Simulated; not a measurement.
# A defect in a wire: (2,2) C nanotube, N in place of one C, part 2 of 3

Wanted: the relaxed defect and the transmission past it, beside the channels of the perfect wire.

DFT PBE, plane waves, PAW; relaxation of a wire's period (the session's first sound run).

So far. Step 3 (The perfect wire): At the computed energy nearest the Fermi level there are 2 channels a spin. Step 4 (Relaxation of the scattering region): The largest force component on a free atom ends at 0.033 eV/Å, under the limit of 0.07. N ends nearest to C at 1.47 Å, C at 1.50 Å and C at 1.50 Å.

### 5. Transmission between the leads

This step: DFT PBE, plane waves, PAW; transmission of a junction in a wire.

The cell is now read as a scatterer between two semi-infinite leads, named by two sites one period apart. The scattering states in its self-consistent potential are matched to the leads' states at each energy. One point across is taken, as for a wire in vacuum.

input.yaml reads:

```yaml
crystal:
  lattice:
    - [9.512, 0.0, 0.0]
    - [0.0, 9.512, 0.0]
    - [0.0, 0.0, 23.241208054]
  atoms:
    - { symbol: C, position: [0.623207161, 0.582076958, 0.0] }
    - { symbol: C, position: [0.634051142, 0.436873265, 0.0] }
    - { symbol: C, position: [0.417923042, 0.623207161, 0.055555556] }
    - { symbol: C, position: [0.563126735, 0.634051142, 0.055555556] }
    - { symbol: C, position: [0.436873265, 0.365948858, 0.055555556] }
    - { symbol: C, position: [0.582076958, 0.376792839, 0.055555556] }
    - { symbol: C, position: [0.365948858, 0.563126735, 0.0] }
    - { symbol: C, position: [0.376792839, 0.417923042, 0.0] }
    - { symbol: C, position: [0.623207161, 0.582076958, 0.111111111] }
    - { symbol: C, position: [0.634051142, 0.436873265, 0.111111111] }
    - { symbol: C, position: [0.417923042, 0.623207161, 0.166666667] }
    - { symbol: C, position: [0.563126735, 0.634051142, 0.166666667] }
    - { symbol: C, position: [0.436873265, 0.365948858, 0.166666667] }
    - { symbol: C, position: [0.582076958, 0.376792839, 0.166666667] }
    - { symbol: C, position: [0.365948858, 0.563126735, 0.111111111] }
    - { symbol: C, position: [0.376792839, 0.417923042, 0.111111111] }
    - { symbol: C, position: [0.623207161, 0.582076958, 0.222222222] }
    - { symbol: C, position: [0.634051142, 0.436873265, 0.222222222] }
    - { symbol: C, position: [0.417923042, 0.623207161, 0.277777778] }
    - { symbol: C, position: [0.563126735, 0.634051142, 0.277777778] }
    - { symbol: C, position: [0.436873265, 0.365948858, 0.277777778] }
    - { symbol: C, position: [0.582076958, 0.376792839, 0.277777778] }
    - { symbol: C, position: [0.365948858, 0.563126735, 0.222222222] }
    - { symbol: C, position: [0.376792839, 0.417923042, 0.222222222] }
    - { symbol: C, position: [0.6227148111, 0.5811464132, 0.333869227] }
    - { symbol: C, position: [0.633689136, 0.4356911671, 0.3340098455] }
    - { symbol: C, position: [0.4169079774, 0.6270161285, 0.3894107541] }
    - { symbol: C, position: [0.5639126297, 0.6336996876, 0.3895167972] }
    - { symbol: C, position: [0.4354656614, 0.3692215071, 0.3898697226] }
    - { symbol: C, position: [0.5815437356, 0.3746882872, 0.390275025] }
    - { symbol: C, position: [0.3662151641, 0.5641874386, 0.3334324086] }
    - { symbol: C, position: [0.3767630967, 0.4189761601, 0.3336643647] }
    - { symbol: C, position: [0.6218632932, 0.5821859076, 0.4456510506] }
    - { symbol: C, position: [0.6283808974, 0.4373326823, 0.4462559567] }
    - { symbol: C, position: [0.4139704964, 0.6355460965, 0.500160629] }
    - { symbol: C, position: [0.5615696492, 0.6354058989, 0.5001812729] }
    - { symbol: C, position: [0.4326808701, 0.3738083003, 0.5001928443] }
    - { symbol: "N", position: [0.5864285748, 0.362433398, 0.5002357514] }
    - { symbol: C, position: [0.3657737296, 0.5701432293, 0.4449367924] }
    - { symbol: C, position: [0.37527863, 0.4225708089, 0.4454729345] }
    - { symbol: C, position: [0.6219909903, 0.5826372971, 0.5547209004] }
    - { symbol: C, position: [0.6287727516, 0.4377581551, 0.5541720091] }
    - { symbol: C, position: [0.4167947699, 0.6264514476, 0.6108662095] }
    - { symbol: C, position: [0.5638536374, 0.6339973991, 0.6108855165] }
    - { symbol: C, position: [0.4362985761, 0.3688016226, 0.6104944844] }
    - { symbol: C, position: [0.5823527862, 0.3754128987, 0.6102105049] }
    - { symbol: C, position: [0.3658743568, 0.5697230978, 0.5553902103] }
    - { symbol: C, position: [0.3756012424, 0.4221068398, 0.5549197202] }
    - { symbol: C, position: [0.623207161, 0.582076958, 0.666666667] }
    - { symbol: C, position: [0.634051142, 0.436873265, 0.666666667] }
    - { symbol: C, position: [0.417923042, 0.623207161, 0.722222222] }
    - { symbol: C, position: [0.563126735, 0.634051142, 0.722222222] }
    - { symbol: C, position: [0.436873265, 0.365948858, 0.722222222] }
    - { symbol: C, position: [0.582076958, 0.376792839, 0.722222222] }
    - { symbol: C, position: [0.365948858, 0.563126735, 0.666666667] }
    - { symbol: C, position: [0.376792839, 0.417923042, 0.666666667] }
    - { symbol: C, position: [0.623207161, 0.582076958, 0.777777778] }
    - { symbol: C, position: [0.634051142, 0.436873265, 0.777777778] }
    - { symbol: C, position: [0.417923042, 0.623207161, 0.833333333] }
    - { symbol: C, position: [0.563126735, 0.634051142, 0.833333333] }
    - { symbol: C, position: [0.436873265, 0.365948858, 0.833333333] }
    - { symbol: C, position: [0.582076958, 0.376792839, 0.833333333] }
    - { symbol: C, position: [0.365948858, 0.563126735, 0.777777778] }
    - { symbol: C, position: [0.376792839, 0.417923042, 0.777777778] }
    - { symbol: C, position: [0.623207161, 0.582076958, 0.888888889] }
    - { symbol: C, position: [0.634051142, 0.436873265, 0.888888889] }
    - { symbol: C, position: [0.417923042, 0.623207161, 0.944444444] }
    - { symbol: C, position: [0.563126735, 0.634051142, 0.944444444] }
    - { symbol: C, position: [0.436873265, 0.365948858, 0.944444444] }
    - { symbol: C, position: [0.582076958, 0.376792839, 0.944444444] }
    - { symbol: C, position: [0.365948858, 0.563126735, 0.888888889] }
    - { symbol: C, position: [0.376792839, 0.417923042, 0.888888889] }
kpoints:
  mp_grid: { grid: [1, 1, 4] }
scf:
  occupations: { method: fermi_dirac, width: 0.05 }
hamiltonian:
  xc: pbe
output:
  transmission:
    e_range: [-1.5, 1.5]
    de: 0.05
    kmesh: [1, 1]
    reduced_basis: true
    leads: [[64, 0]]
  dos: { projected: true, e_range: [-4, 3] }
  write_potential: true
  write_density: true
  volumetric_format: npy
  elf: true
basis:
  ecutwfc: "340 eV"
```

Command:

```sh
dft run input.yaml --threads 8 --pin off --max-ram 16384MiB --backend cpu --events-out ev --progress --plain --runs-dir out
```

The job ended after 3.3 min (8 threads of Arm Neoverse V2, shared host; peak memory 5.7 GiB; 21 min of CPU time).

This step gave:

| Property | Result |
| --- | --- |
| energy at zero smearing | -18120.8388 eV |
| transmission at the energy nearest the Fermi level, one spin | 1.135 |
| step of the lead's Hamiltonian | 17.3 meV |

Table of transmission, one spin by energy, zero at the Fermi level:

energy (eV), transmission, one spin and a bar:
```
    -1.50       0.99 ############
    -1.40       0.99 ############
    -1.30       0.98 ############
    -1.20       0.96 ############
    -1.10       0.95 ###########
    -1.00       0.91 ###########
    -0.90       0.85 ##########
    -0.80       0.71 #########
    -0.65       0.20 ##
    -0.55       0.04 
    -0.45       0.47 #####
    -0.35       0.81 ##########
    -0.25       1.04 #############
    -0.15       1.27 ################
    -0.05       1.83 #######################
     0.00       1.13 ##############
     0.05       1.29 ################
     0.15       1.36 #################
     0.20       1.37 #################
     0.25       1.37 #################
     0.35       1.33 ################
     0.45       1.11 ##############
     0.55       1.92 ########################
     0.65       1.79 ######################
     0.80       1.78 ######################
     0.90       1.87 #######################
     1.00       1.97 ########################
     1.10       2.05 #########################
     1.20       2.07 ##########################
     1.30       2.01 #########################
     1.40       1.97 ########################
     1.50       2.41 ##############################
```

Open channels of the lead, one spin against energy, zero at the Fermi level:

```
energy (eV)  open channels of the lead, one spin
      -1.50                                    1
      -1.40                                    1
      -1.30                                    1
      -1.20                                    1
      -1.10                                    1
      -1.00                                    1
      -0.90                                    1
      -0.80                                    1
      -0.65                                    1
      -0.55                                    1
      -0.45                                    1
      -0.35                                    1
      -0.25                                    2
      -0.15                                    2
      -0.05                                    2
       0.00                                    2
       0.05                                    2
       0.15                                    2
       0.25                                    2
       0.35                                    2
       0.45                                    2
       0.55                                    2
       0.65                                    2
       0.80                                    3
       0.90                                    3
       1.00                                    3
       1.10                                    3
       1.20                                    3
       1.30                                    3
       1.40                                    3
       1.50                                    3
```

Projected DOS an atom over height of the atomic layer and energy from the Fermi level.  broadened by a Gaussian of 0.15 eV, since few k-points sample the long cell.

Ten even steps from '_' (0.025 states/eV) to '@' (0.597 states/eV), each cell a mean:
```
------::::----==++++++------::::----
--------====------------====--::----
==--==++====::::::::::::--====++==--
--::----::::..::==**==::::::::----::
::--::::....::..==**==..::....::::--
--==--------==::======::==--==----==
++==++==========--++--====++====++==
....::::::::::--..--..::::::::::::..
______________::..==..::____________
________________..::..______________
__________________..________________
____________________________________
..............__..__..__..__........
------==--====::--..--::------------
----------==------..--==--==--------
------::::----==--..--==------::----
==========--==++--::--++----========
======++==--++**--::--++==--==++====
--========++++++--::--++++++========
++++++++####**====::--==**##**++++++
%%%%@@@@@@%%**==##==##==##%%@@@@@@%%
######****++**==%%++@@==**++****####
```
Columns: height of the atomic layer (Å) from 0 to 21.9; rows upwards: energy from the Fermi level (eV) from -3.98 to 1.47.

Valence density in the ca plane at fractional y = 0.362, with atoms of C and N within 0.2 Å of it. It is the smooth field of the valence electrons, not physical close to the nuclei.

Ten even steps from '0' (0.0 e/Å³) to '9' (3.6 e/Å³), each cell a mean:
```
00000000000000000000000000000000000000000000
00000000000000000000000000000000000000000000
00000000000000000000000000000000000000000000
00000000000000000000000000000000000000000000
00000000000000000000000000000000000000000000
00000000000000000000000000000000000000000000
00000000000000000000000000000000000000000000
11111111111111100111111111111111111111111111
33222223322222232221246422222332222233222223
44321134442112444211379831124443112344321234
45310124531001453110258620013542101354210124
45200014531001353100135310013541001254200024
45310124531012453100134310013542101354210125
44422234442223444322344432224443222444322244
33333333333333333323333333233333333333333333
11122211111221111122111112211111221111122211
00000000000000000000000000000000000000000000
00000000000000000000000000000000000000000000
00000000000000000000000000000000000000000000
00000000000000000000000000000000000000000000
00000000000000000000000000000000000000000000
00000000000000000000000000000000000000000000
00000000000000000000000000000000000000000000
00000000000000000000000000000000000000000000
```
Columns run along c (16.0 Å, from fractional 0.16 to 0.84 of the cell), rows up along a (9.5 Å). Atoms in or near the plane, at fractional coordinates: C at (0.17, 0.44), C at (0.17, 0.58), C at (0.28, 0.44), C at (0.28, 0.58), C at (0.39, 0.44), C at (0.39, 0.58), C at (0.50, 0.43), N at (0.50, 0.59), C at (0.61, 0.44), C at (0.61, 0.58), C at (0.72, 0.44), C at (0.72, 0.58), C at (0.83, 0.44), C at (0.83, 0.58).

ELF in the ca plane at fractional y = 0.362, with atoms of C and N within 0.2 Å of it. It is the smooth field of the valence electrons, not physical close to the nuclei.

Ten even steps from '0' (0.00) to '9' (0.90), each cell a mean:
```
00000000000000000000000000000000000000000000
00000000000000000000000000000000000000000000
00000000000000000000000000000000000000000000
00000000000100000000000000000000000000000000
00012200001221000011000001100000221000012100
00134320013442000232100012320002443100134310
22356642235664322454211124553224665322456542
66777776677777767775556555777667777766777776
77987898799779868976787886798689879977987897
32785784278668515865761585686248758723875783
55642355564235545532565652255555324655632465
99620159972004898300279730037984102799510269
55642355565235656522455552256555324655632465
22786784179678515866861586686148768723886882
77996898699789868977985897799689869967986997
66887886678778767877875787787678878866887886
22477753246776323677642367763235776422577752
00256630014664101466410146641013665200356520
00134410002442000244200024520001453000134310
00012200001220000122100012210000221000012100
00000000000000000000000000000000000000000000
00000000000000000000000000000000000000000000
00000000000000000000000000000000000000000000
00000000000000000000000000000000000000000000
```
Columns run along c (16.0 Å, from fractional 0.16 to 0.84 of the cell), rows up along a (9.5 Å). Atoms in or near the plane, at fractional coordinates: C at (0.17, 0.44), C at (0.17, 0.58), C at (0.28, 0.44), C at (0.28, 0.58), C at (0.39, 0.44), C at (0.39, 0.58), C at (0.50, 0.43), N at (0.50, 0.59), C at (0.61, 0.44), C at (0.61, 0.58), C at (0.72, 0.44), C at (0.72, 0.58), C at (0.83, 0.44), C at (0.83, 0.58).

Electrostatic potential energy in the ca plane at fractional y = 0.362, with atoms of C and N within 0.2 Å of it. With pseudopotentials it is smooth inside the atoms' cores, unlike the true potential.

Ten even steps from '0' (-59 eV) to '9' (4 eV), each cell a mean:
```
99999999999999999999999999999999999999999999
99999999999999999999999999999999999999999999
99999999999999999999999999999999999999999999
99999999999999999999999999999999999999999999
99999999999999999999999999999999999999999999
99999999999999999999999999999999999999999999
99999999999999999999999999999999999999999999
98988899899889989988998998899899888989988898
44787775468778646877752577786458778745777874
00488860037887101787710167872016887300588840
11588862048887303788730278883027898511688851
55789986578998656899875789987568998756899875
11588861048887303788831378883027888401688851
00377750027776101777710167772006777300577740
43664574367457535755752575576357546634764674
88876688888668888866888886688888667888876788
99998999999889999988999998899999989999998999
99999999999999999999999999999999999999999999
99999999999999999999999999999999999999999999
99999999999999999999999999999999999999999999
99999999999999999999999999999999999999999999
99999999999999999999999999999999999999999999
99999999999999999999999999999999999999999999
99999999999999999999999999999999999999999999
```
Columns run along c (16.0 Å, from fractional 0.16 to 0.84 of the cell; values clipped at the 3rd and 97th percentile), rows up along a (9.5 Å). Atoms in or near the plane, at fractional coordinates: C at (0.17, 0.44), C at (0.17, 0.58), C at (0.28, 0.44), C at (0.28, 0.58), C at (0.39, 0.44), C at (0.39, 0.58), C at (0.50, 0.43), N at (0.50, 0.59), C at (0.61, 0.44), C at (0.61, 0.58), C at (0.72, 0.44), C at (0.72, 0.58), C at (0.83, 0.44), C at (0.83, 0.58).

The transmission at the computed energy nearest the Fermi level is 1.13, with 2 channels a spin open in the lead. The lead's Hamiltonian steps by 17.3 meV, which the program lets pass, though it counts in the error estimate.

[end of part 2 of 3]

[Logs are printed without paths, hosts, clocks, repeated set-up lines and the standing remarks that a program may print on its own settings, such as how far it seeks lower states.]

[Hosts, paths, dates, database ids (printed as entryN), source tags and the programs' standing remarks are cut or masked in the printed files.]
